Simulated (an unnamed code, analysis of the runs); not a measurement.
# Scatterers in a linear Al chain, part 3 of 5

Aim: how strongly do single defects scatter electrons in this chain?

unnamed code; DFT LDA, plane waves, PAW; relaxation of a chain's period (the session's first sound run).

So far, conductance of the junction (G₀): step 5 (transmission, 15 atoms, spin none, defect H placed at the …) 1.53.

### Step 6. Conductance and thermopower from T(E), 15 atoms

This step: Landauer integrals over the computed T(E), interpolated linearly between its energies (analysis of the runs above).

Conductance and thermopower are moments of T(E) over the thermal window; sliding the window along E stands for a gate that leaves T(E) rigid.

This step gave:

* conductance at 300 K, interpolated from T(E): 1.526 G₀
* thermopower at 300 K: -0.4293 μV/K
* Lorenz number over L0: 1.014

T(E) held rigid; rough near sharp steps of T(E). The conductance at 300 K by shift of the leads' level:

shift of the leads' level (eV), log10 conductance at 300 K (G₀) and a bar from the least value:
```
    -1.65       -0.2 ######################
    -1.50       -0.2 #######################
    -1.40       -0.3 #####################
    -1.25       -0.8 ###############
    -1.15       -2.0 
    -0.35       -0.3 ######################
    -0.25        0.1 ###########################
    -0.10        0.2 ############################
     0.00        0.2 ############################
     0.15        0.2 ############################
     0.25        0.2 ############################
     0.40        0.2 ############################
     0.50        0.2 ############################
     0.65        0.2 ############################
     0.75        0.2 ############################
     0.90        0.2 ############################
     1.00        0.2 ############################
     1.15        0.2 #############################
     1.25        0.3 #############################
     1.40        0.3 ##############################
     1.50        0.3 ##############################
     1.65        0.4 ##############################
```

T(E) held rigid; rough near sharp steps of T(E). Thermopower at 300 K against shift of the leads' level:

| shift of the leads' level (eV) | thermopower at 300 K (μV/K) |
| --- | --- |
| -1.65 | -30.1 |
| -1.60 | -9.13 |
| -1.50 | 11.6 |
| -1.45 | 18.9 |
| -1.35 | 39.5 |
| -1.30 | 61.9 |
| -1.20 | 195 |
| -1.15 | 332 |
| -0.45 | -361 |
| -0.35 | -107 |
| -0.30 | -53.8 |
| -0.20 | -18.1 |
| -0.15 | -2.15 |
| -0.05 | 1.70 |
| 0.00 | -0.429 |
| 0.05 | -1.53 |
| 0.15 | -1.23 |
| 0.20 | -0.749 |
| 0.30 | -0.476 |
| 0.35 | -0.611 |
| 0.45 | -0.578 |
| 0.50 | -0.220 |
| 0.60 | 0.905 |
| 0.65 | 1.40 |
| 0.70 | 1.70 |
| 0.80 | 1.50 |
| 0.85 | 0.461 |
| 0.95 | -2.85 |
| 1.00 | -3.74 |
| 1.10 | -5.41 |
| 1.15 | -6.09 |
| 1.20 | -6.43 |
| 1.30 | -5.69 |
| 1.35 | -4.73 |
| 1.45 | -2.60 |
| 1.50 | -1.78 |
| 1.60 | -0.826 |
| 1.65 | -0.553 |

The two levels move by half the bias each and T(E) is held rigid. Current from the zero-bias T(E) against bias:

| bias (V) | current from the zero-bias T(E) (μA) |
| --- | --- |
| 0.000 | 0 |
| 0.100 | 11.8 |
| 0.200 | 23.8 |
| 0.300 | 36.0 |
| 0.400 | 48.2 |
| 0.500 | 59.7 |
| 0.600 | 70.1 |
| 0.700 | 79.1 |
| 0.800 | 86.6 |
| 0.900 | 93.2 |
| 1.000 | 99.5 |
| 1.100 | 106 |
| 1.200 | 112 |
| 1.300 | 118 |
| 1.400 | 124 |
| 1.500 | 131 |
| 1.600 | 137 |
| 1.700 | 143 |
| 1.800 | 148 |
| 1.900 | 154 |
| 2.000 | 161 |

By hand, Mott's formula: S = −(π²k²T/3e) d ln T/dE, and π²k²T/3e = 7.33 μV/K × eV at 300 K. The computed T is 1.53 at -0.075 eV and 1.54 at +0.065 eV, so d ln T/dE ≈ 0.0825 per eV and S ≈ -0.605 μV/K, against -0.429 from the integrals.

The thermopower is -0.429 μV/K. The Lorenz ratio is 1.01, where the Wiedemann-Franz law gives 1. Moving the level by up to 0.1 eV either way gives -1.6 to 3.0 μV/K.

### Step 7. Relaxing the junction, 14 atoms, spin collinear, defect one Al replaced by Zr

This step: DFT LDA, plane waves, PAW; relaxation of a junction in a chain, ends held (unnamed code).

System of this step: linear Al chain, one Al replaced by Zr. The cell holds 14 atoms: 13 Al and 1 Zr. Cell: a = 7.500 Å, b = 7.500 Å, c = 34.426 Å, α = 90.0°, β = 90.0°, γ = 90.0°. Regions: held atoms, 7 atoms (7 Al); free atoms, 7 atoms (6 Al and 1 Zr). Vacuum lies along a and b. The structure's axis is c.

7 atoms at the defect are free to relax, while 7 stay where the perfect chain has them, so that the ends still repeat as a lead.

File input.yaml:

```yaml
crystal:
  lattice:
    - [7.5, 0.0, 0.0]
    - [0.0, 7.5, 0.0]
    - [0.0, 0.0, 34.4256714006]
  atoms:
    - { symbol: Al, position: [0.5, 0.5, 0.0] }
    - { symbol: Al, position: [0.5, 0.5, 0.069411804] }
    - { symbol: Al, position: [0.5, 0.5, 0.138823608] }
    - { symbol: Al, position: [0.5, 0.5, 0.208235412] }
    - { symbol: Al, position: [0.5, 0.5, 0.277647216] }
    - { symbol: Al, position: [0.5, 0.5, 0.34705902] }
    - { symbol: Al, position: [0.5, 0.5, 0.416470824] }
    - { symbol: Zr, position: [0.5, 0.5, 0.5], spin: 1.0 }
    - { symbol: Al, position: [0.5, 0.5, 0.583529176] }
    - { symbol: Al, position: [0.5, 0.5, 0.65294098] }
    - { symbol: Al, position: [0.5, 0.5, 0.722352784] }
    - { symbol: Al, position: [0.5, 0.5, 0.791764588] }
    - { symbol: Al, position: [0.5, 0.5, 0.861176392] }
    - { symbol: Al, position: [0.5, 0.5, 0.930588196] }
magnetization:
  spin_polarized: true
kpoints:
  mp_grid: { grid: [1, 1, 2] }
scf:
  occupations: { method: fermi_dirac, width: 0.05 }
hamiltonian:
  xc: lda
relax:
  constraints: [{ sites: [0, 1, 2, 3, 11, 12, 13] }]
  f_tol: 0.03
  max_steps: 40
```

The run is started by

```bash
dft run input.yaml --threads 4 --pin off --max-ram 8192MiB --backend cpu --events-out ev --progress --plain --runs-dir out
```

Numbers of over 12 decimals in the logs are rounded to 6 here.

The log of the run:

```text
[...]
Crystal: 14 atoms, lattice volume = 1936.444 Å³
Basis set: ecut = 420 eV, 37843 PW (Γ)
Bands: 40, of which v1, the nominal top of the filled ones, is band 26 counted from 1 (25 counted from 0)
Symmetry: 16 space group operations
[...]
k-points: 2
[...]
Starting moments: Σ|m| = 1 μB on 1 of 14 sites
[...]
SCF iter   1: F=—  HF=-10714.835330 eV  |F-HF|=—  |Δ(HF+E_count)|=         —  Δρ=9.35e-3 (↑9.35e-3 ↓8.33e-3)  dr2=1.62e1  dr2_m=3.75e-2  M=0.808 μB ∫|m|=1.378 μB  β_m=0.30  ethr=3.10e-3  ⟨swp⟩=7.0  Hψ=834  notcnv=0
[...]
spin=Collinear: LDOS preconditioning applied to the charge; magnetization (m = ρ↑ − ρ↓) channel mixes plain (no charge-response kernel on spin).
SCF iter   2: F=—  HF=-10712.743236 eV  |F-HF|=—  |Δ(HF+E_count)|=    2.09e0  Δρ=5.59e-3 (↑5.59e-3 ↓5.44e-3)  dr2=5.33e0  dr2_m=7.77e-3  M=0.970 μB ∫|m|=1.618 μB  β_m=0.56  ethr=3.10e-3  ⟨swp⟩=3.5  Hψ=345  notcnv=0
[...]
SCF iter  14: F=-10711.607923 eV  HF=-10711.607926 eV  |F-HF|=2.19e-6  |Δ(HF+E_count)|=   7.11e-7  Δρ=6.62e-6 (↑6.62e-6 ↓3.09e-6)  dr2=2.92e-6  dr2_m=2.96e-7  M=2.032 μB ∫|m|=5.748 μB  ethr=4.41e-8  ⟨swp⟩=3.2  Hψ=378  notcnv=0
SCF 1 converged in 14 iterations: F = -10711.607923 eV  dr2 = 2.92e-6
[...]
relax step   1: F+E_penalty+E_count = -10711.60792337 eV  Δ(F+E_penalty+E_count) = +0.000e0 eV  max|allowed force component| = 1.404e0 eV/Å  Δτ_max = 0.0000 Å  (14 SCF iters, dr2 threshold 2.25e-5 eV, accepted)
[...]
Starting moments: Σ|m| = 1 μB on 1 of 14 sites; this step starts from the density that it was given
[...]
SCF iter   7: F=-10711.808734 eV  HF=-10711.808755 eV  |F-HF|=2.06e-5  |Δ(HF+E_count)|=   1.88e-5  Δρ=1.14e-5 (↑1.14e-5 ↓8.82e-6)  dr2=2.72e-5  dr2_m=1.17e-6  M=1.588 μB ∫|m|=5.527 μB  ethr=1.33e-7  ⟨swp⟩=2.0  Hψ=495  notcnv=0
SCF 2 converged in 7 iterations: F = -10711.808734 eV  dr2 = 2.72e-5
[...]
relax step   2: F+E_penalty+E_count = -10711.80873433 eV  Δ(F+E_penalty+E_count) = -2.008e-1 eV  max|allowed force component| = 2.273e-1 eV/Å  Δτ_max = 0.1479 Å  (7 SCF iters, dr2 threshold 1.00e-4 eV, accepted)
SCF iter   1: F=—  HF=-10711.813164 eV  |F-HF|=—  |Δ(HF+E_count)|=         —  Δρ=3.70e-4 (↑3.70e-4 ↓2.85e-4)  dr2=2.62e-2  dr2_m=8.35e-4  M=1.475 μB ∫|m|=5.398 μB  β_m=0.65  ethr=2.36e-4  ⟨swp⟩=2.0  Hψ=344  notcnv=0
[...]
SCF iter   8: F=-10711.815027 eV  HF=-10711.815029 eV  |F-HF|=1.37e-6  |Δ(HF+E_count)|=   2.55e-7  Δρ=2.55e-6 (↑2.55e-6 ↓1.50e-6)  dr2=1.52e-6  dr2_m=3.80e-8  M=1.460 μB ∫|m|=5.358 μB  ethr=2.58e-9  ⟨swp⟩=2.0  Hψ=469  notcnv=0
SCF 3 converged in 8 iterations: F = -10711.815027 eV  dr2 = 1.52e-6
relax step   3: F+E_penalty+E_count = -10711.81502732 eV  Δ(F+E_penalty+E_count) = -6.293e-3 eV  max|allowed force component| = 2.221e-2 eV/Å  Δτ_max = 0.0273 Å  (8 SCF iters, dr2 threshold 3.23e-6 eV, accepted)
[...]
SCF iter   5: F=-10711.815029 eV  HF=-10711.815029 eV  |F-HF|=2.19e-8  |Δ(HF+E_count)|=   3.32e-9  Δρ=4.49e-7 (↑4.49e-7 ↓7.07e-8)  dr2=2.46e-8  dr2_m=8.88e-10  M=1.460 μB ∫|m|=5.355 μB  ethr=4.14e-11  ⟨swp⟩=2.0  Hψ=427  notcnv=0
SCF 4 converged in 5 iterations: F = -10711.815029 eV  dr2 = 2.46e-8
relax step   4: F+E_penalty+E_count = -10711.81502880 eV  Δ(F+E_penalty+E_count) = -1.478e-6 eV  max|allowed force component| = 2.241e-2 eV/Å  Δτ_max = 0.0000 Å  (5 SCF iters, accepted)
SCF converged after 5 iterations
Magnetization: 1.4605 μB (26.2302 up, 24.7698 down)
Absolute magnetization: 5.3602 μB (∫|ρ↑−ρ↓|, with the PAW one-centre terms)
[...]
Per-site moments (μB) at R_I (Å): [(-0.047073, 0.985689), (-0.014164, 0.985689), (0.044702, 0.985689), (0.038866, 0.985689), (-0.050189, 0.995422), (-0.096282, 1.001368), (0.018125, 1.032541), (1.077781, 1.113898), (0.018125, 1.032541), (-0.096282, 1.001368), (-0.050189, 0.995422), (0.038866, 0.985689), (0.044702, 0.985689), (-0.014164, 0.985689)]
Free energy (F): -10711.815029 eV
[...]
Internal energy: -10711.626400 eV  (E = F + TS)
E sigma→0 (E₀):  -10711.720714 eV
Entropy (-TS):   -0.188629 eV (-13.473 meV/atom)
Fermi energy:    -2.458032 eV
[...]
--- Forces (eV/Å), atoms counted from 1 ---
  atom   1  Al     0.00000000     0.00000000     0.00000000
  atom   2  Al    -0.00000000     0.00000000    -0.02835639
  atom   3  Al     0.00000000     0.00000000    -0.00440884
  atom   4  Al    -0.00000000    -0.00000000     0.08113370
  atom   5  Al     0.00000000     0.00000000    -0.02241357
  atom   6  Al     0.00000000     0.00000000     0.00447836
  atom   7  Al     0.00000000    -0.00000000    -0.00007205
  atom   8  Zr     0.00000000    -0.00000000     0.00000000
  atom   9  Al     0.00000000     0.00000000     0.00007205
  atom  10  Al     0.00000000     0.00000000    -0.00447836
  atom  11  Al     0.00000000     0.00000000     0.02241357
  atom  12  Al    -0.00000000     0.00000000    -0.08113370
  atom  13  Al     0.00000000     0.00000000     0.00440884
  atom  14  Al    -0.00000000     0.00000000     0.02835639
  max |Σ_I F_I| component: 3.47e-18 eV/Å
--- Relaxed structure (4 steps of the walk, 4 accepted, 0 SCFs on fresh bases) ---
  F+E_penalty+E_count = -10711.81502880 eV   max|allowed force component| = 2.241e-2 eV/Å
  atoms:
    - { symbol: Al, position: [0.5, 0.5, 0.0] }
    - { symbol: Al, position: [0.5, 0.5, 0.069411804] }
    - { symbol: Al, position: [0.5, 0.5, 0.138823608] }
    - { symbol: Al, position: [0.5, 0.5, 0.208235] }
    - { symbol: Al, position: [0.5, 0.5, 0.278333] }
    - { symbol: Al, position: [0.5, 0.5, 0.348849] }
    - { symbol: Al, position: [0.5, 0.5, 0.421560] }
    - { symbol: Zr, position: [0.5, 0.5, 0.500000] }
    - { symbol: Al, position: [0.5, 0.5, 0.578440] }
    - { symbol: Al, position: [0.5, 0.5, 0.651151] }
    - { symbol: Al, position: [0.5, 0.5, 0.721667] }
    - { symbol: Al, position: [0.5, 0.5, 0.791765] }
    - { symbol: Al, position: [0.5, 0.5, 0.861176] }
    - { symbol: Al, position: [0.5, 0.5, 0.930588] }
```

Wall time 25 s (4 threads of Intel Xeon Platinum 8488C (Sapphire Rapids), shared host); peak memory 2.1 GiB; 84 s of CPU time.

The steps of the relaxation:

| step | energy less that of the first step (eV) | largest force component (eV/Å) |
| --- | --- | --- |
| 1 | 0.0000 | 1.4042 |
| 2 | -0.2008 | 0.2273 |
| 3 | -0.2071 | 0.0222 |
| 4 | -0.2071 | 0.0224 |

Forces are held to the 16 operations that the run works with; a distortion that breaks them can't arise in this run.

The atoms that moved most (Å):

| atom | dx | dy | dz | length |
| --- | --- | --- | --- | --- |
| Al9 | 0.000 | 0.000 | -0.175 | 0.175 |
| Al7 | 0.000 | 0.000 | 0.175 | 0.175 |
| Al6 | 0.000 | 0.000 | 0.062 | 0.062 |
| Al10 | 0.000 | 0.000 | -0.062 | 0.062 |
| Al11 | 0.000 | 0.000 | -0.024 | 0.024 |
| Al5 | 0.000 | 0.000 | 0.024 | 0.024 |

This step gave:

```
energy at zero smearing : -10711.7207 eV
total moment            : 1.460 μB
absolute moment         : 5.360 μB
```

Site moment by atom:

| atom | site moment (μB) |
| --- | --- |
| Al1 | -0.05 |
| Al2 | -0.01 |
| Al3 | 0.04 |
| Al4 | 0.04 |
| Al5 | -0.05 |
| Al6 | -0.10 |
| Al7 | 0.02 |
| Zr8 | 1.08 |
| Al9 | 0.02 |
| Al10 | -0.10 |
| Al11 | -0.05 |
| Al12 | 0.04 |
| Al13 | 0.04 |
| Al14 | -0.01 |

The largest force component on a free atom ends at 0.022 eV/Å, under the limit of 0.03. Zr ends nearest to Al at 2.70 Å and Al at 2.70 Å; its sphere holds +1.08 μB.

(Part 3 of 5 ends here.)

[Logs are printed without paths, hosts, clocks, repeated set-up lines and the standing remarks that a program may print on its own settings, such as how far it seeks lower states.]

[Hosts, paths, dates, database ids (printed as entryN), source tags and the programs' standing remarks are cut or masked in the printed files.]
